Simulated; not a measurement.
## One crystal, many levels of theory: Ti2CO2 (MXene monolayer)

What gap does each level of theory give for Ti2CO2 (MXene monolayer), and in what time?

Main program and level: unnamed code; density functionals, hybrids and G0W0, plane waves, PAW.

Most raw output is cut from this account.

In doubt: masses and optical values from hybrid runs of this build are listed as unsure, which bears on the screening that GW takes from such a start.

**1. The starting structure**

The cell holds 5 atoms: 1 C, 2 Ti and 2 O. Its edges and angles: a = 3.010 Å, b = 3.010 Å, c = 32.100 Å, α = 90.0°, β = 90.0°, γ = 120.0°. It derives from C1O2Ti2. Vacuum lies along c.

The structure was relaxed with PBE-D3(BJ). In the band run's own cell and settings the largest force is 0.10 eV/Å. The runs that relaxed it are not among those shown. The Coulomb interaction is cut off across the vacuum.

The logs state that the PAW files were generated under PBE.

**2. PBE on the 9×9×1 mesh**

Levels along a band path and on the mesh show where this functional puts the band edges.

This step: DFT, PBE, plane waves, PAW; PAW set soft_1.

File input.yaml:

```yaml
crystal:
  lattice:
    - [3.0102786334, 0.0, 0.0]
    - [-1.5051393167, 2.606977769, 0.0]
    - [0.0, 0.0, 32.1]
  atoms:
    - { symbol: C, position: [0.0, 0.0, 0.5] }
    - { symbol: Ti, position: [0.3333333333, 0.6666666667, 0.5405404827] }
    - { symbol: Ti, position: [0.6666666667, 0.3333333333, 0.4594595173] }
    - { symbol: O, position: [0.6666666667, 0.3333333333, 0.5690138949] }
    - { symbol: O, position: [0.3333333333, 0.6666666667, 0.4309861051] }
  periodic: [true, true, false]
kpoints:
  mp_grid: { grid: [9, 9, 1] }
  band_path:
    path:
      - [0, 0, 0]
      - [0.5, 0, 0]
      - [0.3333333333333, 0.3333333333333, 0]
      - [0, 0, 0]
    npoints: 10
hamiltonian:
  xc: pbe
  pseudopotentials: { kind: paw, paw: { folder: soft_1 } }
scf:
  occupations: { method: fermi_dirac, width: 0.02 }
  n_extra_bands: 5
output:
  eigenvalues: true
  forces: true
  stress: true
  write_density: true
  write_potential: true
  elf: true
  volumetric_format: npy
```

The run is started by

```sh
$ dft run input.yaml --threads 3 --pin off --max-ram 92160MiB --backend cuda --events-out ev --progress --plain --runs-dir out --devices 1 --max-vram 13GiB
```

It took 13 s on 1 × NVIDIA H100 80GB HBM3 (shared by 6 runs) with 3 threads of AMD EPYC 7R13 (Zen 3), shared host; peak memory 0.99 GiB; 7.2 s of CPU time.

This step gave:

| Property | Result |
| --- | --- |
| filled bands | 20 |
| gap | 0.3037 eV |
| valence top at | Γ |
| conduction bottom at | M |
| least direct gap | 0.6600 eV |
| cell height | 32.10 Å |
| thickness between outer atoms | 4.431 Å |
| ionisation potential (top face) | 5.834 eV |
| electron affinity (top face) | 5.530 eV |

Over mesh and path the gap is 0.304 eV, from k = Γ to k = (0.500, 0.000, 0.000). The least direct gap found is 0.660 eV, at k = Γ. The program's warnings for this run: xc potential rough in thin density.

**3. PBE+SOC on the 9×9×1 mesh**

This run has two-component orbitals with spin-orbit coupling.

This step: DFT, PBE with spin-orbit coupling, plane waves, PAW; PAW set soft_1.

input.yaml: that of step 2 with these lines changed.

```diff
@@ -15,14 +15,13 @@
   band_path:
-    path:
-      - [0, 0, 0]
-      - [0.5, 0, 0]
-      - [0.3333333333333, 0.3333333333333, 0]
-      - [0, 0, 0]
-    npoints: 10
+    path: [[0.0, 0.0, 0.0], [0.5, 0.0, 0.0], [0.3333333333, 0.3333333333, 0.0]]
+    npoints: 1
 hamiltonian:
   xc: pbe
-  pseudopotentials: { kind: paw, paw: { folder: soft_1 } }
+  pseudopotentials: { kind: paw_fr, paw: { folder: soft_1 } }
 scf:
   occupations: { method: fermi_dirac, width: 0.02 }
-  n_extra_bands: 5
+  n_extra_bands: 10
+magnetization:
+  noncollinear: true
+  spin_orbit: true
 output:
@@ -31,5 +30 @@
   stress: true
-  write_density: true
-  write_potential: true
-  elf: true
-  volumetric_format: npy
```

Run time: 8.7 s. Hardware: 1 × NVIDIA H100 80GB HBM3 (shared by 6 runs) with 3 threads; peak memory 1 GiB; 13 s of CPU time.

Numbers from this step:

```
gap                             : 0.2951 eV
valence top at                  : Γ
conduction bottom at            : M
least direct gap                : 0.6503 eV
cell height                     : 32.10 Å
thickness between outer atoms   : 4.431 Å
ionisation potential (top face) : 5.825 eV
electron affinity (top face)    : 5.530 eV
```

Over mesh and listed points the gap is 0.295 eV, from k = Γ to k = (0.500, 0.000, 0.000). The least direct gap found is 0.650 eV, at k = Γ. PBE+SOC against PBE: 0.295 − 0.304 = −0.009 eV, with the same mesh, set of files (read in its fully relativistic form for the spin-orbit run) and cutoff, and both edges at the same k points. The spin-orbit run sees mesh and listed points alone, so its gap is an upper bound: the coupling can move an edge off these points, and the change over the zone, its sign included where it is small, is not known.

**4. HSE06 on the 9×9×1 mesh**

HSE06 mixes in a quarter of exact exchange at short range.

This step: DFT, HSE06, plane waves, PAW; PAW set soft_1.

input.yaml, the sections that differ from step 3:

```yaml
hamiltonian:
  xc: hse06
  pseudopotentials: { kind: paw, paw: { folder: soft_1 } }
scf:
  occupations: { method: fixed }
  n_extra_bands: 5
output:
  eigenvalues: true
# crystal, kpoints: as in step 3
# magnetization: removed
```

Run time: 39 s. Hardware: 1 × NVIDIA H100 80GB HBM3 (shared by 6 runs) with 3 threads; peak memory 1.7 GiB; 40 s of CPU time.

This step gave:

```
gap                             : 1.022 eV
valence top at                  : Γ
conduction bottom at            : M
least direct gap                : 1.490 eV
ionisation potential (top face) : 6.387 eV
electron affinity (top face)    : 5.366 eV
exact-exchange fraction         : 0.25
```

Over mesh and listed points the gap is 1.022 eV, from k = Γ to k = (0.500, 0.000, 0.000). The least direct gap found is 1.490 eV, at k = Γ. On the 9×9×1 mesh alone the same run gives 1.042 eV, so that mesh misses an edge of HSE06: 1.042 − 1.022 = +0.020 eV. HSE06 against PBE: 1.022 − 0.304 = +0.718 eV, with the same mesh, files and cutoff, and both edges at the same k points. The program's warnings for this run: metallic iterate.

**5. G0W0@PBE, 9×9×1 mesh, 335 empty bands, screening to 70 eV, PAW set soft_1 files**

G0W0 replaces the xc potential by a self-energy built once from the orbitals of the start. Levels are corrected in the window of bands that the input names, at points of the mesh.

This step: G0W0 on PBE, plane waves, PAW; PAW set soft_1.

input.yaml: that of step 4 with these lines changed.

```diff
@@ -14,7 +14,4 @@
   mp_grid: { grid: [9, 9, 1] }
-  band_path:
-    path: [[0.0, 0.0, 0.0], [0.5, 0.0, 0.0], [0.3333333333, 0.3333333333, 0.0]]
-    npoints: 1
 hamiltonian:
-  xc: hse06
+  xc: pbe
   pseudopotentials: { kind: paw, paw: { folder: soft_1 } }
@@ -22,4 +19,8 @@
   occupations: { method: fixed }
-  n_extra_bands: 5
-output:
-  eigenvalues: true
+  convergence: { dr2_threshold: 1.0e-10 }
+gw:
+  n_empty_bands: 335
+  ecut_chi: 70.0
+  qp_bands: [v2, c2]
+  qp_kpoints: band_edges
+  screening: { model: contour_deformation }
```

Elapsed: 43 s, on 1 × NVIDIA H100 80GB HBM3 (shared by 6 runs) with 3 threads; peak memory 1.8 GiB.

Numbers from this step:

```
bands summed                                    : 355
plane waves in the screening matrix             : 319
G0W0 gap over the corrected points              : 1.197 eV
k of the valence top                            : 0, 0, 0
k of the conduction bottom                      : 0, 0.4444, 0
starting gap on the mesh                        : 0.3199 eV
Z at the valence top                            : 0.6560
Z at the conduction bottom                      : 0.6380
least direct G0W0 gap over the corrected points : 1.622 eV
```

Over 10 of 12 irreducible mesh points the G0W0 gap is 1.197 eV, from k = Γ to k = (0.000, 0.444, 0.000). The PBE gap of this run on the mesh is 0.320 eV. The two states that bound the G0W0 gap lie that far apart at the start, so the correction of the gap is 1.197 − 0.320 = +0.877 eV. The program's warnings for this run: metallic iterate. The program marks 12 of the 40 corrected levels as in doubt (energies apart), among them the conduction bottom.

**6. G0W0@HSE06, 9×9×1 mesh, 155 empty bands, screening to 42 eV, PAW set soft_1 files**

This step: G0W0 on HSE06, plane waves, PAW; PAW set soft_1.

input.yaml: that of step 5 with these lines changed.

```diff
@@ -15,3 +15,3 @@
 hamiltonian:
-  xc: pbe
+  xc: hse06
   pseudopotentials: { kind: paw, paw: { folder: soft_1 } }
@@ -19,6 +19,5 @@
   occupations: { method: fixed }
-  convergence: { dr2_threshold: 1.0e-10 }
 gw:
-  n_empty_bands: 335
-  ecut_chi: 70.0
+  n_empty_bands: 155
+  ecut_chi: 42
   qp_bands: [v2, c2]
```

It took 75 s on 1 × NVIDIA H100 80GB HBM3 (shared by 6 runs) with 3 threads; peak memory 2.1 GiB; 95 s of CPU time.

This step gave:

| Item | Value |
| --- | --- |
| bands summed | 175 |
| plane waves in the screening matrix | 171 |
| G0W0 gap over the corrected points | 1.343 eV |
| k of the valence top | 0, 0, 0 |
| k of the conduction bottom | 0, 0.4444, 0 |
| starting gap on the mesh | 1.042 eV |
| Z at the valence top | 0.7528 |
| Z at the conduction bottom | 0.7357 |
| least direct G0W0 gap over the corrected points | 1.919 eV |

Over 8 of 12 irreducible mesh points the G0W0 gap is 1.343 eV, from k = Γ to k = (0.000, 0.444, 0.000). The HSE06 gap of this run on the mesh is 1.042 eV. The two states that bound the G0W0 gap lie that far apart at the start, so the correction of the gap is 1.343 − 1.042 = +0.301 eV. G0W0@HSE06 against G0W0@PBE with 355 bands: 1.343 − 1.197 = +0.146 eV. The runs also differ in empty bands (335 and 155) and screening cutoff (eV) (70.0 and 42), so how much of this comes from the start alone is not known. The program doubts an edge level of G0W0@PBE with 355 bands (9×9×1, soft_1 PAW). The program's warnings for this run: metallic iterate. The program marks 2 of the 32 corrected levels as in doubt (Σc rises), neither edge state among them.

**7. Gap and time by level**

Each gap is the least one over the points named; times are wall times on shared hosts, not benchmarks. A G0W0 time includes the run's own self-consistent start. Runs with listed points see these and the mesh alone, so an edge that moves elsewhere is missed. Rows marked * are further runs, not shown as steps, whose inputs differ from the G0W0 step on the same start in the columns given; solver thresholds can differ too. Rows marked ? have an edge level that the program doubts.

| level | mesh | files, cutoff | bands summed, screening | points | gap (eV) | valence top | conduction bottom | least direct gap (eV) | time |
| --- | --- | --- | --- | --- | --- | --- | --- | --- | --- |
| PBE | 9×9×1 | soft_1 PAW, 420 eV | - | mesh and path | 0.304 | Γ | (0.500, 0.000, 0.000) | 0.660 | 13 s |
| PBE+SOC | 9×9×1 | soft_1 PAW, 420 eV | - | mesh and listed points | 0.295 | Γ | (0.500, 0.000, 0.000) | 0.650 | 8.7 s |
| HSE06 | 9×9×1 | soft_1 PAW, 420 eV | - | mesh and listed points | 1.022 | Γ | (0.500, 0.000, 0.000) | 1.490 | 39 s |
| G0W0@PBE*? | 9×9×1 | soft_1 PAW, 420 eV | 153, 38 eV | 10 of 12 irreducible mesh points | 1.191 | Γ | (0.000, 0.444, 0.000) | 1.654 | 23 s |
| G0W0@PBE? | 9×9×1 | soft_1 PAW, 420 eV | 355, 70 eV | 10 of 12 irreducible mesh points | 1.197 | Γ | (0.000, 0.444, 0.000) | 1.622 | 43 s |
| G0W0@HSE06 | 9×9×1 | soft_1 PAW, 420 eV | 175, 42 eV | 8 of 12 irreducible mesh points | 1.343 | Γ | (0.000, 0.444, 0.000) | 1.919 | 75 s |

**8. Outcome**

- PBE, over mesh and path: 0.304 eV
- PBE+SOC, over mesh and listed points: 0.295 eV
- HSE06, over mesh and listed points: 1.022 eV
- G0W0@PBE (355 bands, 9×9×1), over 10 of 12 irreducible mesh points: 1.197 eV
- G0W0@HSE06, over 8 of 12 irreducible mesh points: 1.343 eV
- known limits: finite bands, screening cutoff and k mesh; no spin-orbit coupling in G0W0; screening cutoff under 40 eV in some runs

**Reading.** The rows run from 0.295 eV (PBE+SOC) to 1.343 eV (G0W0@HSE06). They differ in bands and screening cutoff of G0W0 and the points over which the gap was sought as well as in level, so only pairs that share these are like for like. PBE+SOC against PBE: 0.295 − 0.304 = −0.009 eV, with the same mesh, set of files (read in its fully relativistic form for the spin-orbit run) and cutoff, and both edges at the same k points. The spin-orbit run sees mesh and listed points alone, so its gap is an upper bound: the coupling can move an edge off these points, and the change over the zone, its sign included where it is small, is not known. HSE06 against PBE: 1.022 − 0.304 = +0.718 eV, with the same mesh, files and cutoff, and both edges at the same k points. G0W0@PBE (355 bands, 9×9×1) moves the gap of its own start on the mesh by 1.197 − 0.320 = +0.877 eV, between the same two levels. Over mesh and path, PBE puts the conduction bottom at k = (0.500, 0.000, 0.000), where no G0W0 correction was computed. The G0W0 gap over the whole zone is therefore not known from this run; at its settings it can only be equal to or under the 1.197 eV found, and no correction is carried over from another point. For the start itself the gap is 0.304 eV over mesh and path and 0.320 eV on the mesh of the G0W0 run. G0W0@HSE06 moves the gap of its own start on the mesh by 1.343 − 1.042 = +0.301 eV, between the same two levels. Over mesh and listed points, HSE06 puts the conduction bottom at k = (0.500, 0.000, 0.000), where no G0W0 correction was computed. The G0W0 gap over the whole zone is therefore not known from this run; at its settings it can only be equal to or under the 1.343 eV found, and no correction is carried over from another point. For the start itself the gap is 1.022 eV over mesh and listed points and 1.042 eV on the mesh of the G0W0 run. What spin-orbit coupling does to the G0W0 levels was not computed, so no sum with the G0W0 gap is formed. For G0W0@PBE: from 153 bands and 38 eV to 355 bands and 70 eV the gap moves by 1.197 − 1.191 = +0.006 eV; bands and screening cutoff rise together, so their parts are not told apart. Two runs can't test a law of convergence, so the limit is not known. The other G0W0 rows are shown at one basis each (175 bands), so their distance from the limit is not known here. For G0W0@PBE (355 bands, 9×9×1): the program's warnings for this run: metallic iterate. The program marks 12 of the 40 corrected levels as in doubt (energies apart), among them the conduction bottom. For G0W0@HSE06: the program's warnings for this run: metallic iterate. The program marks 2 of the 32 corrected levels as in doubt (Σc rises), neither edge state among them. For the further run with 153 bands on the 9×9×1 mesh, the program warns: metallic iterate. The G0W0 runs are scalar-relativistic. No pair of G0W0 runs that differ in the mesh alone is shown (9×9×1 is a supercell whose nearest images lie 27 Å apart), so the error from the mesh is not known here. G0W0 is shown with one set of atomic data (soft_1 PAW), so the error from the files is not known here. A screening cutoff under 40 eV is crude: G0W0@PBE with 153 bands at 38 eV.

[Paths, hosts, dates, memory and timing lines, banners, echoed tables and standing remarks are left out of the program output.]

[Logs are printed without paths, hosts, clocks, repeated set-up lines and the standing remarks that a program may print on its own settings, such as how far it seeks lower states.]

[Runs of the session that timed out or met a known fault of the program may be left out.]

[Cells called generated may have been cut or substituted from an entry of the Crystallography Open Database or the Materials Project.]

[Hosts, paths, dates, database ids (printed as entryN), source tags and the programs' standing remarks are cut or masked in the printed files.]
